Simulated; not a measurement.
# HfN/SiC/HfN: the effect of an inserted layer, part 2 of 7

Aim: how does a layer inserted at one face change the conductance of HfN/SiC/HfN? Both electrodes are HfN rock salt(111); the barrier is SiC zinc blende(111) (whole bilayers). In the first transport cell, after relaxation, the nearest pair of electrode and barrier is N–C at 3.29 Å, at a slant, too long for a bond, at the lower face and N–Si at 1.76 Å, along the normal, at the upper one. A gap without bonds adds to the barrier. Added layers are forced onto the same net, whatever their own spacing. All share a net of side 3.15 Å, which strains the lower electrode by -1.7 % and the barrier by +1.7 %, against typed lattice constants near PBE's. The first steps treat the bulk electrodes alone.

PBE DFT, plane waves, PAW files (the session's first sound run).

So far: Starting point; The strained electrode.

## (3) Relaxation, 14 atoms

System of this step: HfN/SiC/HfN. The cell holds 14 atoms: 4 Hf, 4 N, 3 C and 3 Si. Its edges and angles: a = 3.150 Å, b = 3.150 Å, c = 32.529 Å, α = 90.0°, β = 90.0°, γ = 120.0°. Vacuum lies along c.

The starting distances are typed guesses, too rough for a quantity that is exponential in distance. A short slab in vacuum serves: only the barrier and the layers next to it are taken over, and later cells can add or drop layers in the barrier's middle. The dipole correction removes the field that unlike faces would set up across the vacuum.

input.yaml

```yaml
crystal:
  lattice:
    - [3.15, 0.0, 0.0]
    - [-1.575, 2.7279800219, 0.0]
    - [0.0, 0.0, 32.529192459]
  atoms:
    - { symbol: Hf, position: [0.33333333, 0.66666667, 0.2459329419] }
    - { symbol: "N", position: [0.66666667, 0.33333333, 0.2866010198] }
    - { symbol: Hf, position: [0.0, 0.0, 0.3272690976] }
    - { symbol: "N", position: [0.33333333, 0.66666667, 0.3679371755] }
    - { symbol: C, position: [0.66666667, 0.33333333, 0.401752955] }
    - { symbol: Si, position: [0.0, 0.0, 0.4209555155] }
    - { symbol: C, position: [0.0, 0.0, 0.4785631969] }
    - { symbol: Si, position: [0.33333333, 0.66666667, 0.4977657574] }
    - { symbol: C, position: [0.33333333, 0.66666667, 0.5553734389] }
    - { symbol: Si, position: [0.66666667, 0.33333333, 0.5745759994] }
    - { symbol: "N", position: [0.66666667, 0.33333333, 0.6320628245] }
    - { symbol: Hf, position: [0.0, 0.0, 0.6727309024] }
    - { symbol: "N", position: [0.33333333, 0.66666667, 0.7133989802] }
    - { symbol: Hf, position: [0.66666667, 0.33333333, 0.7540670581] }
kpoints:
  mp_grid: { grid: [8, 8, 1] }
scf:
  occupations: { method: fermi_dirac, width: 0.1 }
  max_iter: 150
hamiltonian:
  xc: pbe
efield:
  axis: 3
  dipole_correction: true
relax:
  f_tol: 0.04
  max_steps: 60
output:
  forces: true
```

Started as:

```sh
> dft run input.yaml --threads 4 --pin off --max-ram 10240MiB --backend cpu --events-out ev --progress --plain --runs-dir out
```

Numbers of over 12 decimals in the logs are rounded to 6 here.

What it wrote:

```text
[...]
Crystal: 14 atoms, lattice volume = 279.528 Å³
Basis set: ecut = 420 eV, 5413 PW (Γ), exchange–correlation on 48×48×450 points (8 copies of the dense FFT grid, shifted against one another)
Bands: 89, of which v1, the nominal top of the filled ones, is band 74 counted from 1 (73 counted from 0)
Symmetry: 6 space group operations
[...]
k-points: 10 of 64 (time reversal used)
[...]
SCF iter   1: F=—  HF=-67085.556271 eV  |F-HF|=—  |Δ(HF+E_count)|=         —  Δρ=1.35e-2  dr2=1.01e1  ethr=1.77e-3  p=0.021 e·Å  D=1.33e-2 V/Å  ΔV_dip=-0.43 eV  dr2_dipole=1.02e1  V_vac-E_F(+/−)=5.03/5.46 eV  ⟨swp⟩=7.5  Hψ=3931  notcnv=0  defer=10
efield: sawtooth ramp at fractional position 0.9500 (placed from the atoms, in the widest stretch of the axis that holds none; the zero of the levels goes with the place), width 0.1000; the density the first Hamiltonian is built on has a dipole p = 0.021 e·Å; the dipole correction subtracts the counter field D = 1.33e-2 V/Å, which shifts the + side's vacuum level by -0.43 eV against the − side's; the planar-averaged density in the ramp window peaks in size at 1.9e-4 e/Å³
[...]
SCF iter   2: F=—  HF=-67085.391552 eV  |F-HF|=—  |Δ(HF+E_count)|=   1.65e-1  Δρ=8.47e-3  dr2=7.08e-1  ethr=1.77e-3  p=0.003 e·Å  D=1.69e-3 V/Å  ΔV_dip=-0.05 eV  dr2_dipole=8.31e-3  V_vac-E_F(+/−)=4.55/4.60 eV  ⟨swp⟩=2.9  Hψ=1297  notcnv=0  defer=33
[...]
SCF iter   7: F=-67085.311854 eV  HF=-67085.311862 eV  |F-HF|=8.33e-6  |Δ(HF+E_count)|=   4.60e-6  Δρ=4.77e-5  dr2=1.66e-5  ethr=2.70e-8  p=0.004 e·Å  D=2.67e-3 V/Å  ΔV_dip=-0.09 eV  dr2_dipole=2.02e-6  V_vac-E_F(+/−)=4.50/4.59 eV  ⟨swp⟩=4.2  Hψ=4234  notcnv=0
SCF 1 converged in 7 iterations: F = -67085.311854 eV  dr2 = 1.66e-5
[...]
relax step   1: F+E_penalty+E_count = -67085.31185383 eV  Δ(F+E_penalty+E_count) = +0.000e0 eV  max|allowed force component| = 5.906e0 eV/Å  Δτ_max = 0.0000 Å  (7 SCF iters, dr2 threshold 4.00e-5 eV, accepted)
[...]
SCF iter   1: F=—  HF=-67087.358425 eV  |F-HF|=—  |Δ(HF+E_count)|=         —  Δρ=1.56e-2  dr2=3.88e0  ethr=2.63e-3  p=0.004 e·Å  D=2.67e-3 V/Å  ΔV_dip=-0.09 eV  dr2_dipole=3.23e0  V_vac-E_F(+/−)=4.51/4.60 eV  ⟨swp⟩=1.0  Hψ=3237  notcnv=0  defer=13
efield: sawtooth ramp at fractional position 0.9500 (handed on by an earlier solve), width 0.1000; the density the first Hamiltonian is built on has a dipole p = 0.004 e·Å; the dipole correction subtracts the counter field D = 2.67e-3 V/Å, which shifts the + side's vacuum level by -0.09 eV against the − side's; the planar-averaged density in the ramp window peaks in size at 7.9e-6 e/Å³
[...]
SCF iter   2: F=—  HF=-67087.268280 eV  |F-HF|=—  |Δ(HF+E_count)|=   9.01e-2  Δρ=1.07e-2  dr2=6.07e-1  ethr=2.62e-3  p=0.007 e·Å  D=4.65e-3 V/Å  ΔV_dip=-0.15 eV  dr2_dipole=7.46e-3  V_vac-E_F(+/−)=4.46/4.61 eV  ⟨swp⟩=2.8  Hψ=1642  notcnv=0  defer=18
[...]
SCF iter   6: F=-67087.144845 eV  HF=-67087.144849 eV  |F-HF|=4.27e-6  |Δ(HF+E_count)|=   2.56e-6  Δρ=8.50e-5  dr2=1.53e-5  ethr=6.76e-8  p=0.008 e·Å  D=5.08e-3 V/Å  ΔV_dip=-0.17 eV  dr2_dipole=6.60e-6  V_vac-E_F(+/−)=4.46/4.63 eV  ⟨swp⟩=3.0  Hψ=3812  notcnv=0
SCF 2 converged in 6 iterations: F = -67087.144845 eV  dr2 = 1.53e-5
[...]
relax step   2: F+E_penalty+E_count = -67087.14484466 eV  Δ(F+E_penalty+E_count) = -1.833e0 eV  max|allowed force component| = 3.619e0 eV/Å  Δτ_max = 0.1949 Å  (6 SCF iters, dr2 threshold 1.00e-4 eV, accepted)
[...]
SCF iter   7: F=-67088.145709 eV  HF=-67088.145711 eV  |F-HF|=2.63e-6  |Δ(HF+E_count)|=   1.12e-5  Δρ=4.07e-5  dr2=9.09e-6  ethr=6.39e-8  p=0.008 e·Å  D=4.95e-3 V/Å  ΔV_dip=-0.16 eV  dr2_dipole=9.17e-8  V_vac-E_F(+/−)=4.48/4.64 eV  ⟨swp⟩=4.2  Hψ=2900  notcnv=0
SCF 3 converged in 7 iterations: F = -67088.145709 eV  dr2 = 9.09e-6
[...]
relax step   3: F+E_penalty+E_count = -67088.14570874 eV  Δ(F+E_penalty+E_count) = -1.001e0 eV  max|allowed force component| = 1.293e0 eV/Å  Δτ_max = 0.1948 Å  (7 SCF iters, dr2 threshold 1.00e-4 eV, accepted)
[... from here on, the SCF cycles and remarks between the steps are left out ...]
relax step   4: F+E_penalty+E_count = -67088.57177629 eV  Δ(F+E_penalty+E_count) = -4.261e-1 eV  max|allowed force component| = 6.656e-1 eV/Å  Δτ_max = 0.1946 Å  (7 SCF iters, dr2 threshold 1.00e-4 eV, accepted)
relax step   5: F+E_penalty+E_count = -67088.73989587 eV  Δ(F+E_penalty+E_count) = -1.681e-1 eV  max|allowed force component| = 3.509e-1 eV/Å  Δτ_max = 0.1917 Å  (7 SCF iters, dr2 threshold 5.65e-5 eV, accepted)
relax step   6: F+E_penalty+E_count = -67088.73246573 eV  Δ(F+E_penalty+E_count) = +7.430e-3 eV  max|allowed force component| = 1.546e0 eV/Å  Δτ_max = 0.2000 Å  (9 SCF iters, dr2 threshold 3.26e-5 eV, rejected (line search))
relax step   7: F+E_penalty+E_count = -67088.78884690 eV  Δ(F+E_penalty+E_count) = -4.895e-2 eV  max|allowed force component| = 1.447e-1 eV/Å  Δτ_max = 0.0969 Å  (11 SCF iters, accepted)
relax step   8: F+E_penalty+E_count = -67088.81901706 eV  Δ(F+E_penalty+E_count) = -3.017e-2 eV  max|allowed force component| = 1.264e-1 eV/Å  Δτ_max = 0.0975 Å  (9 SCF iters, dr2 threshold 3.56e-6 eV, accepted)
relax step   9: F+E_penalty+E_count = -67088.83059071 eV  Δ(F+E_penalty+E_count) = -1.157e-2 eV  max|allowed force component| = 5.661e-1 eV/Å  Δτ_max = 0.1500 Å  (8 SCF iters, dr2 threshold 2.72e-6 eV, accepted)
relax step  10: F+E_penalty+E_count = -67088.84430737 eV  Δ(F+E_penalty+E_count) = -1.372e-2 eV  max|allowed force component| = 4.036e-2 eV/Å  Δτ_max = 0.0663 Å  (7 SCF iters, dr2 threshold 1.00e-4 eV, accepted)
relax step  11: F+E_penalty+E_count = -67088.84433362 eV  Δ(F+E_penalty+E_count) = -2.625e-5 eV  max|allowed force component| = 4.063e-2 eV/Å  Δτ_max = 0.0000 Å  (6 SCF iters, accepted)
SCF iter   1: F=—  HF=-67088.851546 eV  |F-HF|=—  |Δ(HF+E_count)|=         —  Δρ=2.97e-3  dr2=1.43e-1  ethr=5.20e-4  p=0.015 e·Å  D=9.82e-3 V/Å  ΔV_dip=-0.32 eV  dr2_dipole=1.69e-2  V_vac-E_F(+/−)=4.51/4.82 eV  ⟨swp⟩=3.6  Hψ=1905  notcnv=0  defer=32
[...]
SCF iter  10: F=-67088.845232 eV  HF=-67088.845232 eV  |F-HF|=4.27e-8  |Δ(HF+E_count)|=   4.28e-9  Δρ=2.65e-6  dr2=5.98e-8  ethr=6.76e-11  p=0.015 e·Å  D=9.82e-3 V/Å  ΔV_dip=-0.32 eV  dr2_dipole=1.70e-9  V_vac-E_F(+/−)=4.49/4.81 eV  ⟨swp⟩=4.6  Hψ=3058  notcnv=0
[...]
SCF 12 converged in 10 iterations: F = -67088.845232 eV  dr2 = 5.98e-8
relax step  12: F+E_penalty+E_count = -67088.84523233 eV  Δ(F+E_penalty+E_count) = -8.987e-4 eV  max|allowed force component| = 3.041e-2 eV/Å  Δτ_max = 0.0326 Å  (10 SCF iters, accepted)
SCF converged after 10 iterations
Free energy (F): -67088.845232 eV
[...]
Internal energy: -67088.583629 eV  (E = F + TS)
E sigma→0 (E₀):  -67088.714431 eV
Entropy (-TS):   -0.261603 eV (-18.686 meV/atom)
Fermi energy:    7.790105 eV
Dipole field:    D = 0.009863 V/Å  (p = 0.015236 e·Å, saw-weighted, corrected)
Work function:   Φ+ = 4.4927 eV   Φ− = 4.8134 eV
Levels:          The Fermi level and band energies are counted from a zero that moves with the ramp; work functions are not
Vacuum region:   at the solve's end the planar-averaged density reaches 3.72e-5 e/Å³ inside the ramp window [0.9141, 0.0756] (bound 1e-5 e/Å³)
[...]
--- Forces (eV/Å), atoms counted from 1 ---
  atom   1  Hf     0.00000000     0.00000000    -0.01012732
  atom   2  N      0.00000000     0.00000000     0.01290454
  atom   3  Hf    -0.00000000     0.00000000    -0.01387484
  atom   4  N      0.00000000     0.00000000    -0.00101426
  atom   5  C      0.00000000     0.00000000    -0.01050651
  atom   6  Si     0.00000000     0.00000000     0.03040344
  atom   7  C      0.00000000     0.00000000     0.00032880
  atom   8  Si     0.00000000     0.00000000    -0.00946606
  atom   9  C      0.00000000     0.00000000     0.00542290
  atom  10  Si     0.00000000     0.00000000    -0.01557787
  atom  11  N      0.00000000    -0.00000000     0.02136787
  atom  12  Hf     0.00000000     0.00000000    -0.00343897
  atom  13  N      0.00000000     0.00000000    -0.00340208
  atom  14  Hf     0.00000000    -0.00000000    -0.00304177
  max |Σ_I F_I| component: 2.21e-5 eV/Å
--- Relaxed structure (12 steps of the walk, 11 accepted, 0 SCFs on fresh bases) ---
  F+E_penalty+E_count = -67088.84523233 eV   max|allowed force component| = 3.041e-2 eV/Å
  atoms:
    - { symbol: Hf, position: [0.333333, 0.666667, 0.221911] }
    - { symbol: N, position: [0.666667, 0.333333, 0.259113] }
    - { symbol: Hf, position: [0, 0, 0.308547] }
    - { symbol: N, position: [0.333333, 0.666667, 0.335879] }
    - { symbol: C, position: [0.666667, 0.333333, 0.419981] }
    - { symbol: Si, position: [0, 0, 0.430461] }
    - { symbol: C, position: [0, 0, 0.491687] }
    - { symbol: Si, position: [0.333333, 0.666667, 0.509763] }
    - { symbol: C, position: [0.333333, 0.666667, 0.568599] }
    - { symbol: Si, position: [0.666667, 0.333333, 0.587227] }
    - { symbol: N, position: [0.666667, 0.333333, 0.641372] }
    - { symbol: Hf, position: [0, 0, 0.677577] }
    - { symbol: N, position: [0.333333, 0.666667, 0.717841] }
    - { symbol: Hf, position: [0.666667, 0.333333, 0.759029] }
```

The job ended after 76 s (4 threads of Arm Neoverse V1, shared host; peak memory 0.9 GiB; 4.9 min of CPU time).

Step by step:

```
step  energy less that of the first step (eV)  largest force component (eV/Å)
   1                                   0.0000                          5.9056
   2                                  -1.8330                          3.6191
   3                                  -2.8339                          1.2930
   4                                  -3.2599                          0.6656
   5                                  -3.4280                          0.3509
   6                                  -3.4206                          1.5459
   7                                  -3.4770                          0.1447
   8                                  -3.5072                          0.1264
   9                                  -3.5187                          0.5661
  10                                  -3.5325                          0.0404
  11                                  -3.5325                          0.0406
  12                                  -3.5334                          0.0304
```

Relaxation step 6 was tried and not accepted.

The run keeps the 6 symmetry operations that it works with, so distortions that break them were not tested.

The atoms that moved most (Å):

```
atom     dx     dy      dz  length
  N4  0.000  0.000  -1.043   1.043
  N2  0.000  0.000  -0.894   0.894
 Hf1  0.000  0.000  -0.781   0.781
 Hf3  0.000  0.000  -0.609   0.609
  C5  0.000  0.000   0.593   0.593
  C9  0.000  0.000   0.430   0.430
  C7  0.000  0.000   0.427   0.427
Si10  0.000  0.000   0.412   0.412
```

Numbers from this step:

- free energy: -67088.8452 eV
- Fermi energy: 7.790 eV

The largest force component on a free atom ends at 0.030 eV/Å. At one or more of this run's solves the program warned of density in the dipole ramp over its bound, where dipole, forces and levels can be off.

[end of part 2 of 7]

[Logs are printed without paths, hosts, clocks, repeated set-up lines and the standing remarks that a program may print on its own settings, such as how far it seeks lower states.]

[Hosts, paths, dates, database ids (printed as entryN), source tags and the programs' standing remarks are cut or masked in the printed files.]
